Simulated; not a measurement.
# B on Cu(111): change of the work function, part 3 of 4

How does B on the fcc site change the work function of Cu(111) as the layer fills?

Plane-wave DFT, PBE, built-in PAW.

So far, work function, upper face (eV): step 2 (the clean slab) 4.79; step 3 (37 atoms, coverage 0.111 ML, cell 3x3) 4.98.

## Step 4: The covered slab, k-mesh 6×6×1, coverage 0.25 ML

System of this step: Cu16B (B/Cu(111)). The cell holds 17 atoms: 16 Cu and 1 B. Cell: a = 5.105 Å, b = 5.105 Å, c = 25.919 Å, α = 90.0°, β = 90.0°, γ = 60.0°. Vacuum lies along c.

Another coverage, to see how the dipoles act on each other as their distance changes.

The input, input.yaml:

```yaml
crystal:
  lattice:
    - [5.1053109602, 1.0e-10, 0.0]
    - [2.5526554801, 4.4213289858, 0.0]
    - [0.0, 0.0, 25.9193522616]
  atoms:
    - { symbol: Cu, position: [0.0, 0.0, 0.3472308995] }
    - { symbol: Cu, position: [0.1666666667, 0.1666666667, 0.4276431895] }
    - { symbol: Cu, position: [0.3333333333, 0.3333333333, 0.5080554796] }
    - { symbol: Cu, position: [0.0, 0.0, 0.5884677697] }
    - { symbol: Cu, position: [0.0, 0.5, 0.3472308995] }
    - { symbol: Cu, position: [0.1666666667, 0.6666666667, 0.4276431895] }
    - { symbol: Cu, position: [0.3333333333, 0.8333333333, 0.5080554796] }
    - { symbol: Cu, position: [0.0, 0.5, 0.5884677697] }
    - { symbol: Cu, position: [0.5, 0.0, 0.3472308995] }
    - { symbol: Cu, position: [0.6666666667, 0.1666666667, 0.4276431895] }
    - { symbol: Cu, position: [0.8333333333, 0.3333333333, 0.5080554796] }
    - { symbol: Cu, position: [0.5, 0.0, 0.5884677697] }
    - { symbol: Cu, position: [0.5, 0.5, 0.3472308995] }
    - { symbol: Cu, position: [0.6666666667, 0.6666666667, 0.4276431895] }
    - { symbol: Cu, position: [0.8333333333, 0.8333333333, 0.5080554796] }
    - { symbol: Cu, position: [0.5, 0.5, 0.5884677697] }
    - { symbol: B, position: [0.1666666667, 0.1666666667, 0.6527691005] }
kpoints:
  mp_grid: { grid: [6, 6, 1] }
hamiltonian:
  xc: pbe
scf:
  occupations: { method: fermi_dirac, width: 0.1 }
  convergence: { dr2_threshold: 1.0e-08 }
efield:
  axis: 3
  dipole_correction: true
  ramp_position: 0.97
  ramp_width: 0.06
relax:
  f_tol: 0.02
  max_steps: 60
  constraints: [{ sites: [0, 1, 4, 5, 8, 9, 12, 13] }]
output:
  dos: { projected: true, e_range: [-8, 4] }
  write_potential: true
  write_density: true
  volumetric_format: npy
  elf: true
```

Command:

```sh
dft run input.yaml --threads 4 --pin off --max-ram 16384MiB --backend cpu --events-out ev --progress --plain --runs-dir out
```

Numbers of over 12 decimals in the logs are rounded to 6 here.

Output:

```text
[...]
Crystal: 17 atoms, lattice volume = 585.058 Å³
Basis set: ecut = 420 eV, 11469 PW (Γ), exchange–correlation on 72×72×360 points (8 copies of the dense FFT grid, shifted against one another)
Bands: 185, of which v1, the nominal top of the filled ones, is band 154 counted from 1 (153 counted from 0)
Symmetry: 6 space group operations
[...]
k-points: 7 of 36 (time reversal used)
[...]
SCF iter   1: F=—  HF=-106152.238807 eV  |F-HF|=—  |Δ(HF+E_count)|=         —  Δρ=2.89e-3  dr2=1.02e-1  ethr=1.77e-3  p=-0.093 e·Å  D=-2.87e-2 V/Å  ΔV_dip=0.74 eV  dr2_dipole=2.25e-5  V_vac-E_F(+/−)=5.46/4.72 eV  ⟨swp⟩=7.3  Hψ=5270  notcnv=0  defer=106
[...]
SCF iter  14: F=-106152.261728 eV  HF=-106152.261728 eV  |F-HF|=1.79e-8  |Δ(HF+E_count)|=   6.14e-9  Δρ=5.67e-7  dr2=2.38e-9  ethr=3.26e-12  p=-0.055 e·Å  D=-1.71e-2 V/Å  ΔV_dip=0.44 eV  dr2_dipole=2.18e-10  V_vac-E_F(+/−)=5.25/4.81 eV  ⟨swp⟩=16.7  Hψ=9958  notcnv=0
SCF 1 converged in 14 iterations: F = -106152.261728 eV  dr2 = 2.38e-9
[...]
relax step   1: F+E_penalty+E_count = -106152.26172835 eV  Δ(F+E_penalty+E_count) = +0.000e0 eV  max|allowed force component| = 2.512e0 eV/Å  Δτ_max = 0.0000 Å  (14 SCF iters, accepted)
[...]
SCF iter  14: F=-106152.673614 eV  HF=-106152.673614 eV  |F-HF|=3.74e-9  |Δ(HF+E_count)|=   4.10e-8  Δρ=5.91e-7  dr2=3.36e-9  ethr=3.26e-12  p=-0.052 e·Å  D=-1.61e-2 V/Å  ΔV_dip=0.42 eV  dr2_dipole=8.67e-10  V_vac-E_F(+/−)=5.24/4.82 eV  ⟨swp⟩=9.7  Hψ=8645  notcnv=0
SCF 2 converged in 14 iterations: F = -106152.673614 eV  dr2 = 3.36e-9
relax step   2: F+E_penalty+E_count = -106152.67361377 eV  Δ(F+E_penalty+E_count) = -4.119e-1 eV  max|allowed force component| = 1.978e0 eV/Å  Δτ_max = 0.1844 Å  (14 SCF iters, accepted)
SCF iter   1: F=—  HF=-106153.037312 eV  |F-HF|=—  |Δ(HF+E_count)|=         —  Δρ=6.59e-3  dr2=6.35e-1  ethr=2.01e-3  p=-0.052 e·Å  D=-1.61e-2 V/Å  ΔV_dip=0.42 eV  dr2_dipole=1.09e-1  V_vac-E_F(+/−)=5.28/4.86 eV  ⟨swp⟩=4.1  Hψ=2678  notcnv=0  defer=122
[...]
SCF iter  14: F=-106152.953912 eV  HF=-106152.953912 eV  |F-HF|=4.69e-8  |Δ(HF+E_count)|=   1.52e-8  Δρ=5.20e-7  dr2=4.24e-9  ethr=3.26e-12  p=-0.046 e·Å  D=-1.44e-2 V/Å  ΔV_dip=0.37 eV  dr2_dipole=1.56e-9  V_vac-E_F(+/−)=5.22/4.84 eV  ⟨swp⟩=14.0  Hψ=9368  notcnv=0
SCF 3 converged in 14 iterations: F = -106152.953912 eV  dr2 = 4.24e-9
relax step   3: F+E_penalty+E_count = -106152.95391163 eV  Δ(F+E_penalty+E_count) = -2.803e-1 eV  max|allowed force component| = 2.877e-1 eV/Å  Δτ_max = 0.1949 Å  (14 SCF iters, accepted)
[...]
relax step   4: F+E_penalty+E_count = -106152.97265870 eV  Δ(F+E_penalty+E_count) = -1.875e-2 eV  max|allowed force component| = 1.621e-1 eV/Å  Δτ_max = 0.0460 Å  (10 SCF iters, accepted)
[...]
relax step   5: F+E_penalty+E_count = -106152.97835580 eV  Δ(F+E_penalty+E_count) = -5.697e-3 eV  max|allowed force component| = 2.161e-2 eV/Å  Δτ_max = 0.0375 Å  (11 SCF iters, accepted)
SCF iter   1: F=—  HF=-106152.978642 eV  |F-HF|=—  |Δ(HF+E_count)|=         —  Δρ=2.35e-4  dr2=1.99e-4  ethr=5.87e-7  p=-0.044 e·Å  D=-1.37e-2 V/Å  ΔV_dip=0.36 eV  dr2_dipole=2.07e-6  V_vac-E_F(+/−)=5.21/4.85 eV  ⟨swp⟩=3.0  Hψ=2264  notcnv=0  defer=30
[...]
SCF iter   8: F=-106152.978417 eV  HF=-106152.978417 eV  |F-HF|=1.93e-8  |Δ(HF+E_count)|=   4.98e-8  Δρ=1.23e-6  dr2=5.92e-9  ethr=3.26e-12  p=-0.044 e·Å  D=-1.37e-2 V/Å  ΔV_dip=0.36 eV  dr2_dipole=3.33e-13  V_vac-E_F(+/−)=5.21/4.85 eV  ⟨swp⟩=12.4  Hψ=9656  notcnv=0
SCF 6 converged in 8 iterations: F = -106152.978417 eV  dr2 = 5.92e-9
relax step   6: F+E_penalty+E_count = -106152.97841680 eV  Δ(F+E_penalty+E_count) = -6.099e-5 eV  max|allowed force component| = 2.900e-3 eV/Å  Δτ_max = 0.0042 Å  (8 SCF iters, accepted)
[...]
SCF converged after 8 iterations
Free energy (F): -106152.978417 eV
[...]
Internal energy: -106152.751819 eV  (E = F + TS)
E sigma→0 (E₀):  -106152.865118 eV
Entropy (-TS):   -0.226598 eV (-13.329 meV/atom)
Fermi energy:    2.226540 eV
Dipole field:    D = -0.013708 V/Å  (p = -0.044322 e·Å, saw-weighted, corrected)
Work function:   Φ+ = 5.2060 eV   Φ− = 4.8507 eV
[...]
--- Forces (eV/Å), atoms counted from 1 ---
  atom   1  Cu     0.03687381     0.02128911    -0.01718842
  atom   2  Cu     0.00000000    -0.00000000     0.02510610
  atom   3  Cu    -0.00008481    -0.00004897    -0.00169500
  atom   4  Cu    -0.00232212    -0.00134068     0.00155572
  atom   5  Cu     0.00000000    -0.04257821    -0.01718842
  atom   6  Cu     0.03325718    -0.01920104     0.02917215
  atom   7  Cu    -0.00000000     0.00009793    -0.00169500
  atom   8  Cu    -0.00000000     0.00268136     0.00155572
  atom   9  Cu    -0.03687381     0.02128911    -0.01718842
  atom  10  Cu    -0.00000000     0.03840208     0.02917215
  atom  11  Cu     0.00008481    -0.00004897    -0.00169500
  atom  12  Cu     0.00232212    -0.00134068     0.00155572
  atom  13  Cu     0.00000000    -0.00000000    -0.06345606
  atom  14  Cu    -0.03325718    -0.01920104     0.02917215
  atom  15  Cu    -0.00000000     0.00000000    -0.00088348
  atom  16  Cu     0.00000000    -0.00000000     0.00079015
  atom  17  B     -0.00000000     0.00000000     0.00290006
  max |Σ_I F_I| component: 9.88e-6 eV/Å
--- Band table (eV; the first three rows and the last of 7) ---
  k-point 0: bands = [... 150 lower, 1.7212, 1.7212, 2.4750, 2.6170, 2.6170, 3.1762, 3.1762, 3.2797, ... 27 higher]
  k-point 1: bands = [... 150 lower, 1.7678, 1.8148, 2.0213, 2.3462, 2.3882, 2.5538, 3.1687, 3.3622, ... 27 higher]
  k-point 2: bands = [... 150 lower, 1.4970, 1.8457, 2.0087, 2.2716, 2.4297, 2.7258, 3.2828, 3.2902, ... 27 higher]
  k-point 6: bands = [... 150 lower, 0.9371, 1.2198, 1.3216, 2.1518, 2.6535, 3.0874, 3.9007, 4.6832, ... 27 higher]
--- Relaxed structure (6 steps of the walk, 6 accepted, 0 SCFs on fresh bases) ---
  F+E_penalty+E_count = -106152.97841680 eV   max|allowed force component| = 2.900e-3 eV/Å
  atoms:
    - { symbol: Cu, position: [-1.7959490104491818e-17, -1.7959490104491818e-17, 0.347231] }
    - { symbol: Cu, position: [0.166667, 0.166667, 0.427643] }
    - { symbol: Cu, position: [0.333932, 0.333932, 0.508303] }
    - { symbol: Cu, position: [-0.00426007, -0.00426007, 0.589035] }
    - { symbol: Cu, position: [-2.7755575615628914e-17, 0.5, 0.347231] }
    - { symbol: Cu, position: [0.166667, 0.666667, 0.427643] }
    - { symbol: Cu, position: [0.333932, 0.832136, 0.508303] }
    - { symbol: Cu, position: [-0.00426007, 0.508520, 0.589035] }
    - { symbol: Cu, position: [0.500000, -1.7959490104087922e-17, 0.347231] }
    - { symbol: Cu, position: [0.666667, 0.166667, 0.427643] }
    - { symbol: Cu, position: [0.832136, 0.333932, 0.508303] }
    - { symbol: Cu, position: [0.508520, -0.00426007, 0.589035] }
    - { symbol: Cu, position: [0.500000, 0.500000, 0.347231] }
    - { symbol: Cu, position: [0.666667, 0.666667, 0.427643] }
    - { symbol: Cu, position: [0.833333, 0.833333, 0.507775] }
    - { symbol: Cu, position: [0.500000, 0.500000, 0.592584] }
    - { symbol: B, position: [0.166667, 0.166667, 0.635281] }
```

Wall time 1.7 min (4 threads of Intel Xeon Platinum 8488C (Sapphire Rapids), shared host); peak memory 2.8 GiB.

Step by step:

```
step  energy less that of the first step (eV)  largest force component (eV/Å)
   1                                   0.0000                          2.5121
   2                                  -0.4119                          1.9784
   3                                  -0.6922                          0.2877
   4                                  -0.7109                          0.1621
   5                                  -0.7166                          0.0216
   6                                  -0.7167                          0.0029
```

The run keeps the 6 symmetry operations that it works with, so distortions that break them were not tested.

The atoms that moved most (Å):

```
atom      dx      dy      dz  length
 B17   0.000   0.000  -0.453   0.453
Cu16   0.000   0.000   0.107   0.107
 Cu4  -0.033  -0.019   0.015   0.040
 Cu8   0.000   0.038   0.015   0.040
Cu12   0.033  -0.019   0.015   0.040
Cu11  -0.005   0.003   0.006   0.008
 Cu3   0.005   0.003   0.006   0.008
 Cu7   0.000  -0.005   0.006   0.008
```

The relaxed structure:

```
Cu B
1.0
     5.10531    0.00000    0.00000
     2.55266    4.42133    0.00000
     0.00000    0.00000   25.91935
Cu B
16 1
Direct
  0.00000 0.00000 0.34723
  0.16667 0.16667 0.42764
  0.33393 0.33393 0.50830
  0.99574 0.99574 0.58903
  0.00000 0.50000 0.34723
  0.16667 0.66667 0.42764
  0.33393 0.83214 0.50830
  0.99574 0.50852 0.58903
  0.50000 0.00000 0.34723
  0.66667 0.16667 0.42764
  0.83214 0.33393 0.50830
  0.50852 0.99574 0.58903
  0.50000 0.50000 0.34723
  0.66667 0.66667 0.42764
  0.83333 0.83333 0.50777
  0.50000 0.50000 0.59258
  0.16667 0.16667 0.63528
```

This step gave:

```
energy at zero smearing        : -106152.8651 eV
work function, upper face      : 5.206 eV
work function, lower face      : 4.851 eV
dipole along the normal        : -0.04432 e·Å
step between the vacuum levels : 0.3553 eV
```

The density of states has structure finer than the step of the table below, so its rows give means over 0.25 eV, whole bins alone (the curve runs from -8 to 1.98 eV). Peaks (eV: height): -3.580: 87.6, -2.920: 80.9, -2.710: 108, -2.620: 117, -1.920: 72.3, -1.680: 114, -1.500: 74.1.

Table of density of states by energy, zero at the Fermi level; means over each step:

energy (eV), density of states (states/eV a cell) and a bar:
```
    -7.75          1 
    -7.50          1 
    -7.25          2 
    -7.00          1 
    -6.75          2 #
    -6.50          6 ##
    -6.25          1 
    -6.00          2 #
    -5.75          2 
    -5.50          8 ###
    -5.25          6 ##
    -5.00          9 ###
    -4.75         17 ######
    -4.50         22 ########
    -4.25         32 ############
    -4.00         35 ##############
    -3.75         33 #############
    -3.50         43 #################
    -3.25         50 ####################
    -3.00         56 ######################
    -2.75         64 #########################
    -2.50         48 ###################
    -2.25         55 ######################
    -2.00         57 ######################
    -1.75         76 ##############################
    -1.50         47 ##################
    -1.25          8 ###
    -1.00          7 ###
    -0.75          6 ##
    -0.50          6 ##
    -0.25          5 ##
     0.00          7 ###
     0.25          6 ##
     0.50          5 ##
     0.75          2 #
     1.00          5 ##
     1.25          7 ##
     1.50          6 ##
     1.75          4 #
```

Projected DOS per atom over height of the atomic layer and energy from the Fermi level. Layers: Cu4 Cu4 Cu4 Cu4 B from below.

Values in states/eV, 22 rows by 5 columns, each cell a mean:
```
0.15 0.15 0.12 0.11 0.63
0.23 0.21 0.23 0.16 1.06
0.12 0.13 0.11 0.15 0.83
0.27 0.27 0.19 0.18 1.21
0.35 0.27 0.28 0.19 0.91
0.25 0.22 0.30 0.31 0.90
0.49 0.41 0.37 0.34 0.63
2.40 2.01 1.85 1.01 0.41
4.98 3.94 3.94 3.39 0.30
3.67 2.57 3.60 2.91 0.45
4.96 3.60 3.37 3.21 0.36
2.25 2.94 3.02 3.67 0.40
1.65 2.21 1.90 2.93 0.57
1.20 2.39 2.15 2.25 0.52
0.64 1.42 1.25 1.37 0.50
0.34 0.57 0.54 0.63 0.26
0.30 0.41 0.38 0.39 0.20
0.12 0.16 0.16 0.12 0.10
0.16 0.21 0.29 0.13 0.18
0.10 0.08 0.15 0.05 0.15
0.05 0.18 0.12 0.04 0.11
0.05 0.14 0.05 0.04 0.17
```
Columns: height of the atomic layer (Å) from 9 to 16.5 (not evenly spaced); rows upwards: energy from the Fermi level (eV) from -7.96 to 1.95.

Valence density in the ca plane at fractional y = 0.167, with atoms of Cu and B within 0.2 Å of it. It is the smooth field of the valence electrons, not physical close to the nuclei.

Ten steps, logarithmic in the rise over the least value, from '0' (0 e/Å³) to '9' (48 e/Å³), each cell a mean:
```
00222100010001221111221100000000000000000000
00122100111001221101221000000000000000000000
00111001343101111001110000000000000000000000
00000013786210000000000000000000000000000000
00000014897210000000000000000000000000000000
00010012675200000000110000000000000000000000
00111101232101111001111000000000000000000000
00222100010001221111221000000000000000000000
00122100111001221101221100000000000000000000
00111001343101111001111111000000000000000000
00000013786210000000011111000000000000000000
00000014897210000000011111100000000000000000
00010012675200000000111111000000000000000000
00111101232101111001111111000000000000000000
```
Columns run along c (16.0 Å, from fractional 0.31 to 0.92 of the cell), rows up along a (5.1 Å). Atoms in or near the plane, at fractional coordinates: Cu at (0.43, 0.17), Cu at (0.43, 0.67), B at (0.64, 0.17).

Electrostatic potential energy in the ca plane at fractional y = 0.167, with atoms of Cu and B within 0.2 Å of it. With pseudopotentials it is smooth inside the atoms' cores, unlike the true potential.

Ten even steps from '0' (-43 eV) to '9' (7 eV), each cell a mean:
```
98645899888997546887557899999999999999999999
98655898888987547887557999999999999999999999
99877887434888778998778999999999999999999999
99989984000589889999889999999999999999999999
99999983000489999999999999999999999999999999
99888985001689889999889999999999999999999999
99767888546888778998678999999999999999999999
98645899888987546887457999999999999999999999
98655898888987557887557889999999999999999999
99877887435888778998777657999999999999999999
99989984000589889999886103899999999999999999
99999983000489999999984001799999999999999999
99988985001689889999886214899999999999999999
99767888546888778998777778999999999999999999
```
Columns run along c (16.0 Å, from fractional 0.31 to 0.92 of the cell; values clipped at the 3rd and 97th percentile), rows up along a (5.1 Å). Atoms in or near the plane, at fractional coordinates: Cu at (0.43, 0.17), Cu at (0.43, 0.67), B at (0.64, 0.17).

ELF in the ca plane at fractional y = 0.167, with atoms of Cu and B within 0.2 Å of it. It is the smooth field of the valence electrons, not physical close to the nuclei.

Ten even steps from '0' (0.00) to '9' (0.84), each cell a mean:
```
21222222222221222222222578753100000000000000
21222222222222222222222344321000000000000000
22222222222222222222222222100000000000000000
23222322474223222222223221000000000000000000
23333322695223332223333221000000000000000000
22222322453223222222222221000000000000000000
22222222222222221222222222110000000000000000
21222222222222222222222345431000000000000000
21222222222222222222223588764200000000000000
22222222222222222222225889986310000000000000
33322322474223222222346436997420000000000000
33333322695223332222356104997420000000000000
23222222453222222222247547997420000000000000
22222222222222222222225899985310000000000000
```
Columns run along c (16.0 Å, from fractional 0.31 to 0.92 of the cell), rows up along a (5.1 Å). Atoms in or near the plane, at fractional coordinates: Cu at (0.43, 0.17), Cu at (0.43, 0.67), B at (0.64, 0.17).

The relaxation took 6 steps and lowered the energy by 0.72 eV; the largest force on the free atoms ends at 0.0029 eV/Å.

By hand: a sheet of dipoles makes a step −p/(ε₀A) in the electron's potential. With e/ε₀ = 180.95 V·Å, p = -0.04432 e·Å and A = 22.57 Å², that is −180.95 × (-0.04432) / 22.57 = +0.355 eV, and the two vacuum levels of the run differ by +0.355 eV.

The covered face has 5.21 eV, +0.42 eV against the clean one; the bare back face has moved by +0.06 eV, a measure of how thin the slab is.

## Step 5: The covered slab, k-mesh 6×6×1, coverage 0.5 ML

System of this step: Cu8B (B/Cu(111)). The cell holds 18 atoms: 16 Cu and 2 B. Its edges and angles: a = 5.105 Å, b = 5.105 Å, c = 25.919 Å, α = 90.0°, β = 90.0°, γ = 60.0°. Vacuum lies along c.

Another coverage, to see how the dipoles act on each other as their distance changes.

input.yaml, as its differences from that of step 4:

```diff
@@ -23,2 +23,3 @@
     - { symbol: B, position: [0.1666666667, 0.1666666667, 0.6527691005] }
+    - { symbol: B, position: [0.6666666667, 0.1666666667, 0.6527691005] }
 kpoints:
```

Output:

```text
[...]
Crystal: 18 atoms, lattice volume = 585.058 Å³
Basis set: ecut = 420 eV, 11469 PW (Γ), exchange–correlation on 72×72×360 points (8 copies of the dense FFT grid, shifted against one another)
Bands: 186, of which v1, the nominal top of the filled ones, is band 155 counted from 1 (154 counted from 0)
Symmetry: 4 space group operations
[...]
- { symbol: Cu, position: [0.5, 0.500000, 0.3472308995] }
    - { symbol: Cu, position: [0.66666666665, 0.666667, 0.427643] }
    - { symbol: Cu, position: [0.832656, 0.834687, 0.507959] }
    - { symbol: Cu, position: [0.497121, 0.505759, 0.591627] }
    - { symbol: B, position: [0.167242, 0.165517, 0.642176] }
    - { symbol: B, position: [0.667242, 0.165517, 0.642176] }
[key lines of the parts left out:]
SCF converged after 10 iterations
Free energy (F): -106306.556087 eV
Fermi energy:    2.438279 eV
Dipole field:    D = -0.013940 V/Å  (p = -0.045072 e·Å, saw-weighted, corrected)
Work function:   Φ+ = 5.2205 eV   Φ− = 4.8592 eV
```

Wall time 3.2 min (4 threads); peak memory 3.1 GiB.

The steps of the relaxation:

```
step  energy less that of the first step (eV)  largest force component (eV/Å)
   1                                   0.0000                          1.4679
   2                                  -0.2836                          1.1586
   3                                  -0.5565                          0.3324
   4                                  -0.5487                          0.3910
   5                                  -0.5745                          0.0264
   6                                  -0.5751                          0.0085
```

Relaxation step 4 was tried and not accepted.

Forces are held to the 4 operations that the run works with; a distortion that breaks them can't arise in this run.

The atoms that moved most (Å):

```
atom     dx      dy      dz  length
 B18  0.000  -0.005  -0.275   0.275
 B17  0.000  -0.005  -0.275   0.275
 Cu8  0.000   0.025   0.082   0.086
Cu16  0.000   0.025   0.082   0.086
Cu12  0.000  -0.036   0.044   0.057
 Cu4  0.000  -0.036   0.044   0.057
 Cu3  0.000   0.012   0.012   0.017
Cu11  0.000   0.012   0.012   0.017
```

Final coordinates:

```
Cu B
1.0
     5.10531    0.00000    0.00000
     2.55266    4.42133    0.00000
     0.00000    0.00000   25.91935
Cu B
16 2
Direct
  0.00000 0.00000 0.34723
  0.16667 0.16667 0.42764
  0.33197 0.33605 0.50851
  0.00408 0.99183 0.59018
  0.00000 0.50000 0.34723
  0.16667 0.66667 0.42764
  0.33266 0.83469 0.50796
  0.99712 0.50576 0.59163
  0.50000 0.00000 0.34723
  0.66667 0.16667 0.42764
  0.83197 0.33605 0.50851
  0.50408 0.99183 0.59018
  0.50000 0.50000 0.34723
  0.66667 0.66667 0.42764
  0.83266 0.83469 0.50796
  0.49712 0.50576 0.59163
  0.16724 0.16552 0.64218
  0.66724 0.16552 0.64218
```

The relaxation took 6 steps and lowered the energy by 0.58 eV; the largest force on the free atoms ends at 0.0085 eV/Å.

The covered face has 5.22 eV, +0.43 eV against the clean one; the bare back face has moved by +0.07 eV, a measure of how thin the slab is.

(Continued in part 4 of 4.)

[Logs are printed without paths, hosts, clocks, repeated set-up lines and the standing remarks that a program may print on its own settings, such as how far it seeks lower states.]

[Hosts, paths, dates, database ids (printed as entryN), source tags and the programs' standing remarks are cut or masked in the printed files.]

[Maps of the electrostatic potential energy from the program leave out the sawtooth potential of an applied field or a dipole correction, so their vacuum need not be flat; planar profiles and work functions include it.]

[The density of states shown here was stored with 400 of the rows of the run's finer table, so its peaks can read low, often by over a quarter, or be missed, and its means over a window can be off by a tenth or more.]
